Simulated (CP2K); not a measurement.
## Near-edge X-ray absorption of methoxyacetonitrile by TDDFT

Where do the core excitations of methoxyacetonitrile lie (C K edge), and which settings decide that?

Main program and level: CP2K 2026.2; linear-response TDDFT with core-valence separation, all-electron GAPW.

**1. The starting structure**

Bond lengths: C1–O2 1.423 Å, O2–C3 1.435 Å, C3–C4 1.473 Å, C4–N5 1.162 Å, C1–H6 1.094 Å, C1–H7 1.094 Å, C1–H8 1.093 Å, C3–H9 1.095 Å, C3–H10 1.096 Å. Angles: C1–O2–C3 112.7°, O2–C1–H6 111.0°, O2–C1–H7 110.5°, O2–C1–H8 108.2°, H6–C1–H7 110.2°, H6–C1–H8 108.4°, H7–C1–H8 108.5°, O2–C3–C4 112.8°, O2–C3–H9 106.6°, O2–C3–H10 109.9°, C4–C3–H9 108.9°, C4–C3–H10 111.3°, H9–C3–H10 107.0°, C3–C4–N5 178.7°.

**2. Relaxing the start structure**

The start structure is a rough guess, built from the bonding pattern.

Input file run.inp:

```
&GLOBAL
  PROJECT mol
  RUN_TYPE GEO_OPT
  PRINT_LEVEL LOW
  PREFERRED_DIAG_LIBRARY SCALAPACK
&END GLOBAL
&MOTION
  &GEO_OPT
    OPTIMIZER BFGS
    MAX_ITER 60
    MAX_FORCE 6.0E-4
    MAX_DR 6.0E-3
    RMS_DR 3.0E-3
  &END GEO_OPT
&END MOTION
&FORCE_EVAL
  &DFT
    BASIS_SET_FILE_NAME BASIS_MOLOPT_UZH
    POTENTIAL_FILE_NAME POTENTIAL_UZH
    CHARGE 0
    &MGRID
      CUTOFF 320
      REL_CUTOFF 40
    &END MGRID
    &SCF
      EPS_SCF 1.0E-6
      MAX_SCF 60
    &END SCF
    &XC
      &XC_FUNCTIONAL PBE
      &END XC_FUNCTIONAL
    &END XC
  &END DFT
  &SUBSYS
    &CELL
      ABC 12 12 12
      PERIODIC XYZ
    &END CELL
    &TOPOLOGY
      &CENTER_COORDINATES
      &END CENTER_COORDINATES
    &END TOPOLOGY
    &COORD
      C    -1.341500    0.029200    0.407100
      O    -0.460900   -0.834500   -0.302200
      C     0.735100   -0.171200   -0.736100
      C     1.694000    0.051100    0.359500
      N     2.450800    0.251600    1.217600
      H    -0.876800    0.391500    1.328600
      H    -1.640900    0.872700   -0.222400
      H    -2.236600   -0.539700    0.673000
      H     1.197900   -0.819600   -1.487500
      H     0.478900    0.768900   -1.237700
    &END COORD
    &KIND C
      BASIS_SET TZV2P-MOLOPT-PBE-GTH-q4
      POTENTIAL GTH-PBE-q4
    &END KIND
    &KIND O
      BASIS_SET TZV2P-MOLOPT-PBE-GTH-q6
      POTENTIAL GTH-PBE-q6
    &END KIND
    &KIND N
      BASIS_SET TZV2P-MOLOPT-PBE-GTH-q5
      POTENTIAL GTH-PBE-q5
    &END KIND
    &KIND H
      BASIS_SET TZV2P-MOLOPT-PBE-GTH-q1
      POTENTIAL GTH-PBE-q1
    &END KIND
  &END SUBSYS
&END FORCE_EVAL
```

Run with:

```console
> OMP_NUM_THREADS=2 cp2k.psmp -i run.inp -o run.out
```

Numbers of over 12 decimals in the logs are rounded to 6 here.

The program printed:

```text
 [... set-up and first SCF ...]
    17 DIIS/Diag.  0.90E-06    1.1     0.00000079       -45.9576640185 -2.64E-12
  *** SCF run converged in    17 steps ***
  Electronic density on regular grids:        -27.9999999704        0.0000000296
  Core density on regular grids:               27.9999999984       -0.0000000016
  Total charge density on r-space grids:        0.0000000280
  Total charge density g-space grids:           0.0000000280
  Overlap energy of the core charge distribution:               7.60558e-06
[...]
Total charge density on r-space grids:        0.0000000350
  Total charge density g-space grids:           0.0000000350
  Overlap energy of the core charge distribution:               6.95157e-06
  Self energy of the core charge distribution:               -113.415845
  Core Hamiltonian energy:                                     33.923246
  Hartree energy:                                              46.471296
  Exchange-correlation energy:                                -12.937491
  Total energy:                                               -45.958787
 ENERGY| Total FORCE_EVAL ( QS ) energy [hartree]            -45.958787
```

It took 5.1 min on 2 threads of Arm Neoverse V1, shared host; peak memory 1 GiB.

The optimisation converged. Bond lengths (Å): C1–O2 1.437, O2–C3 1.421, C3–C4 1.478, C4–N5 1.165, C–H 1.095 to 1.107.

**3. C K edge, PBEh(45%), aug-cc-pVDZ**

One atom of each bonding pattern is excited: C1 (bonded to O and 3 H), C3 (bonded to C, O and 2 H) and C4 (bonded to C and N).

Input file run.inp:

```
&GLOBAL
  PROJECT mol
  RUN_TYPE ENERGY
  PRINT_LEVEL LOW
  PREFERRED_DIAG_LIBRARY SCALAPACK
&END GLOBAL
&FORCE_EVAL
  &DFT
    BASIS_SET_FILE_NAME EMSL_BASIS_SETS
    POTENTIAL_FILE_NAME POTENTIAL
    AUTO_BASIS RI_XAS MEDIUM
    CHARGE 0
    &MGRID
      CUTOFF 300
      REL_CUTOFF 50
      NGRIDS 5
    &END MGRID
    &QS
      METHOD GAPW
    &END QS
    &POISSON
      PERIODIC NONE
      PSOLVER WAVELET
    &END POISSON
    &SCF
      SCF_GUESS ATOMIC
      EPS_SCF 1.0E-07
      MAX_SCF 60
    &END SCF
    &XC
      &XC_FUNCTIONAL
        &HYB_GGA_XC_PBEH
          _BETA 0.45
        &END HYB_GGA_XC_PBEH
      &END XC_FUNCTIONAL
      &HF
        FRACTION 0.45
        &MEMORY
          MAX_MEMORY 4800
        &END MEMORY
      &END HF
    &END XC
    &XAS_TDP
      &DONOR_STATES
        DEFINE_EXCITED BY_INDEX
        ATOM_LIST 1 3 4
        STATE_TYPES 1s 1s 1s
        N_SEARCH 5
        LOCALIZE
      &END DONOR_STATES
      TAMM_DANCOFF T
      N_EXCITED 30
      GRID C 150 200
      &KERNEL
        RI_REGION 3
        &XC_FUNCTIONAL
          &HYB_GGA_XC_PBEH
            _BETA 0.45
          &END HYB_GGA_XC_PBEH
        &END XC_FUNCTIONAL
        &EXACT_EXCHANGE
          FRACTION 0.45
        &END EXACT_EXCHANGE
      &END KERNEL
    &END XAS_TDP
    &LOCALIZE
    &END LOCALIZE
  &END DFT
  &SUBSYS
    &CELL
      ABC 13 13 13
      PERIODIC NONE
    &END CELL
    &TOPOLOGY
      &CENTER_COORDINATES
      &END CENTER_COORDINATES
    &END TOPOLOGY
    &COORD
      C    -1.310316    0.078065    0.461575
      O    -0.516829   -0.818159   -0.333872
      C     0.692960   -0.224358   -0.784341
      C     1.655902    0.042711    0.304231
      N     2.405750    0.246449    1.171757
      H    -0.776549    0.383358    1.376511
      H    -1.588123    0.976265   -0.116986
      H    -2.215285   -0.474784    0.734380
      H     1.147601   -0.933265   -1.490128
      H     0.504889    0.723719   -1.323126
    &END COORD
    &KIND C
      BASIS_SET aug-cc-pVDZ
      POTENTIAL ALL
    &END KIND
    &KIND O
      BASIS_SET aug-cc-pVDZ
      POTENTIAL ALL
    &END KIND
    &KIND N
      BASIS_SET aug-cc-pVDZ
      POTENTIAL ALL
    &END KIND
    &KIND H
      BASIS_SET aug-cc-pVDZ
      POTENTIAL ALL
    &END KIND
  &END SUBSYS
&END FORCE_EVAL
```

The program printed:

```text
[banner, memory and clock lines left out]
 [... set-up lines ...]
 [... banner ...]
 TOTAL NUMBERS AND MAXIMUM NUMBERS
  Total number of            - Atomic kinds:                                   4
                             - Atoms:                                         10
                             - Shell sets:                                    65
                             - Shells:                                        70
                             - Primitive Cartesian functions:                120
                             - Cartesian basis functions:                    170
                             - Spherical basis functions:                    160
  Maximum angular momentum of the orbital basis functions:                     2
 SCF PARAMETERS         Density guess:                                    ATOMIC
                        max_scf:                                              60
                        max_scf_history:                                       0
                        max_diis:                                              4
                        eps_scf:                                        1.00E-07
                        eps_scf_history:                                0.00E+00
                        eps_diis:                                       1.00E-01
                        eps_eigval:                                     1.00E-05
                        level_shift [a.u.]:                             0.000000
                        Mixing method:                           DIRECT_P_MIXING
                        No outer SCF
 Extrapolation method: initial_guess
 Number of electrons:                                                         38
 Number of occupied orbitals:                                                 19
 Number of molecular orbitals:                                                19
 Number of orbital functions:                                                160
 Number of independent orbital functions:                                    160
 SCF WAVEFUNCTION OPTIMIZATION
  Step     Update method      Time    Convergence         Total energy    Change
     1 P_Mix/Diag. 0.40E+00   12.2     0.54837593      -248.0129474362 -2.48E+02
     2 P_Mix/Diag. 0.40E+00    2.8     0.32825679      -247.4436879344  5.69E-01
     3 P_Mix/Diag. 0.40E+00    2.8     0.19714910      -247.2093760935  2.34E-01
     4 P_Mix/Diag. 0.40E+00    2.9     0.11854887      -247.1089020840  1.00E-01
     5 P_Mix/Diag. 0.40E+00    2.8     0.07664467      -247.0635104181  4.54E-02
     6 DIIS/Diag.  0.47E-02    2.8     0.06693002      -247.0418092702  2.17E-02
     7 DIIS/Diag.  0.14E-02    2.8     0.00186059      -247.0175156852  2.43E-02
     8 DIIS/Diag.  0.12E-02    2.9     0.00082708      -247.0175190122 -3.33E-06
     9 DIIS/Diag.  0.16E-02    2.9     0.00038390      -247.0175188120  2.00E-07
    10 DIIS/Diag.  0.11E-03    2.8     0.00018504      -247.0175196153 -8.03E-07
    11 DIIS/Diag.  0.23E-04    2.8     0.00002005      -247.0175196337 -1.83E-08
    12 DIIS/Diag.  0.12E-04    2.8     0.00000366      -247.0175196343 -6.33E-10
    13 DIIS/Diag.  0.30E-05    2.9     0.00000185      -247.0175196344 -1.05E-10
    14 DIIS/Diag.  0.36E-05    2.9     0.00000152      -247.0175196344 -2.47E-12
    15 DIIS/Diag.  0.15E-05    2.8     0.00000041      -247.0175196344 -5.57E-12
    16 DIIS/Diag.  0.32E-06    2.9     0.00000014      -247.0175196344 -8.81E-13
    17 DIIS/Diag.  0.10E-06    2.9     0.00000006      -247.0175196344  1.14E-13
  *** SCF run converged in    17 steps ***
  Electronic density on regular grids:        -28.6769352027        9.3230647973
  Core density on regular grids:               38.0000000000       -0.0000000000
  Hard and soft densities (Lebedev):         -170.5875348600     -161.2644697412
  Total Rho_soft + Rho1_hard - Rho1_soft      -38.0000003214
  Total charge density (r-space):              -0.0000003214
  Total Rho_soft + Rho0_soft (g-space):        -0.0000003832
  Overlap energy of the core charge distribution:               2.62095e-05
  Self energy of the core charge distribution:               -215.100307
  Core Hamiltonian energy:                                    -33.721904
  Hartree energy:                                              76.286241
  Exchange-correlation energy:                                 -7.887702
  Hartree-Fock Exchange energy:                               -14.422701
  GAPW| Exc from hard and soft atomic rho1:                   -10.945734
  GAPW| local Eh = 1 center integrals:                        -41.225439
  Total energy:                                              -247.017520
  !===========================================================================!
  !                              XAS TDP                                      !
  !    Starting TDDFPT driven X-rays absorption spectroscopy calculations     !
  !===========================================================================!
  # Create and initialize the XAS_TDP environment
 LOCALIZE| The spread relative to a set of orbitals is computed
 LOCALIZE| Orbitals to be localized: Those with index between          1 and        5
 LOCALIZE| Spread defined by the Berry phase operator
 LOCALIZE| Optimal unitary transformation generated by Jacobi algorithm
  XAS_TDP| Reference calculation: Restricted Closed-Shell Kohn-Sham
  XAS_TDP| Tamm-Dancoff Approximation (TDA): On
  XAS_TDP| Transition Dipole Representation: VELOCITY
  XAS_TDP| EPS_PGF_XAS: 1.0E-05 (= EPS_PGF_ORB)
  XAS_TDP| EPS_FILTER: 1.0E-10
  XAS_TDP| Radial Grid(s) Info: Kind,  na,  nr
                                   C, 150, 200
  XAS_TDP| RI Region's Radius:  3.00 Ang
  XAS_TDP| XC Kernel Functional(s) used for the kernel:
 [... set-up lines ...]
  XAS_TDP| Exact Exchange Kernel: Yes
  EXACT_EXCHANGE| Scale: 0.450
  EXACT_EXCHANGE| Potential : Coulomb
  EXACT_EXCHANGE| EPS_SCREENING: 1.0E-08
  XAS_TDP| Overlap matrix occupation:  1.00
  # Localizing core orbitals for better identification
    Spread Functional     sum_in -w_i ln(|z_in|^2)    sum_in w_i(1-|z_in|^2)
                          sum_in w_i(1-|z_in|^2)/n
    Initial Spread (Berry) :                 0.4198238249        0.4194208570
                                             0.0838841714
    Localization by iterative Jacobi rotation
    Localization  for spin   1 converged in      2 iterations
    Spread Functional     sum_in -w_i ln(|z_in|^2)    sum_in w_i(1-|z_in|^2)
                          sum_in w_i(1-|z_in|^2)/n
    Total Spread (Berry) :                   0.4196084090        0.4192059033
                                             0.0838411807
  # Diagonalize localized MOs wrt the KS matrix in the subspace of each excited
    atom for better donor state identification.
  # Assign the relevant subset of the    5  lowest energy MOs to excited atoms
                    Associated    Associated        Distance to   MO spread (Ang^2)
  Spin  MO index    atom index     atom kind    MO center (Ang)   -w_i ln(|z_ij|^2)
     1         3             3             C          8.120E-05           2.755E-02
     1         4             1             C          8.682E-05           2.755E-02
     1         5             4             C          4.417E-05           2.758E-02
  # Integrating the xc kernel on the atomic grids ...
      Excited atom, natoms in RI_REGION:
                 1                    8
                 3                    9
                 4                    8
  # Computing the RI 3-center Coulomb integrals ...
  # Computing the RI 3-center Exchange integrals for batch    1(/   2) of 2 atoms of kind: C
  # Start of calculations for donor state of type 1s for atom   3 of kind C
    The following localized MO(s) have been associated with the donor state(s)
    based on the overlap with the components of a minimal STO basis:
                                             Spin   MO index     overlap(sum)
                                                1          3          0.99441
    The next best overlap for spin 1 is 0.00000 for MO with index    1
    Mulliken population analysis retricted to the associated MO(s) yields:
                                                  Spin  MO index     charge
                                                     1         3      0.994
    Calculations done:
    First singlet XAS excitation energy (eV):                285.179405
  # Start of calculations for donor state of type 1s for atom   4 of kind C
    The following localized MO(s) have been associated with the donor state(s)
    based on the overlap with the components of a minimal STO basis:
                                             Spin   MO index     overlap(sum)
                                                1          5          0.99644
    The next best overlap for spin 1 is 0.00000 for MO with index    1
    Mulliken population analysis retricted to the associated MO(s) yields:
                                                  Spin  MO index     charge
                                                     1         5      0.997
    Calculations done:
    First singlet XAS excitation energy (eV):                282.221807
  # Computing the RI 3-center Exchange integrals for batch    2(/   2) of 1 atoms of kind: C
  # Start of calculations for donor state of type 1s for atom   1 of kind C
    The following localized MO(s) have been associated with the donor state(s)
    based on the overlap with the components of a minimal STO basis:
                                             Spin   MO index     overlap(sum)
                                                1          4          0.99421
    The next best overlap for spin 1 is 0.00000 for MO with index    1
    Mulliken population analysis retricted to the associated MO(s) yields:
                                                  Spin  MO index     charge
                                                     1         4      0.994
    Calculations done:
    First singlet XAS excitation energy (eV):                284.624364
  !===========================================================================!
  !     End of TDDFPT driven X-rays absorption spectroscopy calculations      !
  !===========================================================================!
 ENERGY| Total FORCE_EVAL ( QS ) energy [hartree]           -247.017520
```

The job ended after 73 s (2 threads; peak memory 1.6 GiB).

160 basis functions. The leading line of an atom is its first one with 35 % of the strongest within 2.5 eV of its lowest line over the strength cut. The first lines with a strength over 0.0015, states within 0.01 eV together:

```
                       atom  energy (eV)  states  strength, one atom
   C1 (bonded to O and 3 H)       284.62       1              0.0310
                                  285.40       1              0.0018
                                  285.91       1              0.0226
                                  286.27       1              0.0273
                                  286.74       1              0.0074
                                  286.98       1              0.0058
                                  287.37       1              0.0039
C3 (bonded to C, O and 2 H)       285.18       1              0.0240
                                  286.33       1              0.0127
                                  286.55       1              0.0034
                                  287.52       1              0.0136
                                  287.81       1              0.0314
                                  287.98       1              0.0117
                                  288.32       1              0.0090
     C4 (bonded to C and N)       282.22       1              0.0495
                                  282.53       1              0.0572
                                  286.56       1              0.0023
                                  286.77       1              0.0018
                                  287.02       1              0.0053
                                  287.45       1              0.0034
                                  287.54       1              0.0017
```

On this uncorrected scale the thresholds (GW2X ionisation energy less its shift, from the run below) lie at C1 287.5, C3 288.9 and C4 287.4 eV; lines above them are discretised continuum.

Broadened with Gaussians of full width 0.5 eV, alike atoms added (oscillator strength per eV; rows of zeros left out):

```
E (eV)    sum     C1     C3     C4
281.75  0.008  0.000  0.000  0.008
282.00  0.059  0.000  0.000  0.059
282.25  0.138  0.000  0.000  0.138
282.50  0.146  0.000  0.000  0.146
282.75  0.066  0.000  0.000  0.066
283.00  0.009  0.000  0.000  0.009
284.00  0.001  0.001  0.000  0.000
284.25  0.013  0.013  0.000  0.000
284.50  0.049  0.049  0.000  0.000
284.75  0.055  0.049  0.006  0.000
285.00  0.045  0.013  0.032  0.001
285.25  0.048  0.004  0.042  0.002
285.50  0.025  0.010  0.015  0.001
285.75  0.038  0.036  0.002  0.000
286.00  0.070  0.062  0.008  0.000
286.25  0.092  0.065  0.025  0.002
286.50  0.070  0.039  0.023  0.007
286.75  0.044  0.025  0.007  0.011
287.00  0.035  0.020  0.002  0.013
287.25  0.041  0.016  0.014  0.012
287.50  0.079  0.018  0.048  0.013
287.75  0.108  0.012  0.083  0.012
288.00  0.095  0.017  0.069  0.009
288.25  0.078  0.038  0.036  0.004
288.50  0.086  0.059  0.024  0.003
288.75  0.068  0.046  0.016  0.006
289.00  0.037  0.016  0.013  0.008
289.25  0.044  0.012  0.023  0.009
289.50  0.065  0.013  0.043  0.010
289.75  0.076  0.010  0.058  0.008
290.00  0.074  0.006  0.061  0.007
290.25  0.041  0.003  0.031  0.007
290.50  0.022  0.005  0.011  0.006
290.75  0.020  0.005  0.010  0.005
291.00  0.016  0.003  0.008  0.005
291.25  0.018  0.002  0.010  0.005
291.50  0.027  0.004  0.019  0.004
291.75  0.026  0.006  0.017  0.003
292.00  0.017  0.006  0.008  0.003
292.25  0.023  0.010  0.008  0.005
292.50  0.031  0.010  0.008  0.013
292.75  0.028  0.004  0.010  0.014
```

(Continued in part 2 of 2.)

[Banner, clock and machine lines of the logs are left out without a mark of their own.]

[Logs are printed without paths, hosts, clocks, repeated set-up lines and the standing remarks that a program may print on its own settings, such as how far it seeks lower states.]

[Hosts, paths, dates, database ids (printed as entryN), source tags and the programs' standing remarks are cut or masked in the printed files.]
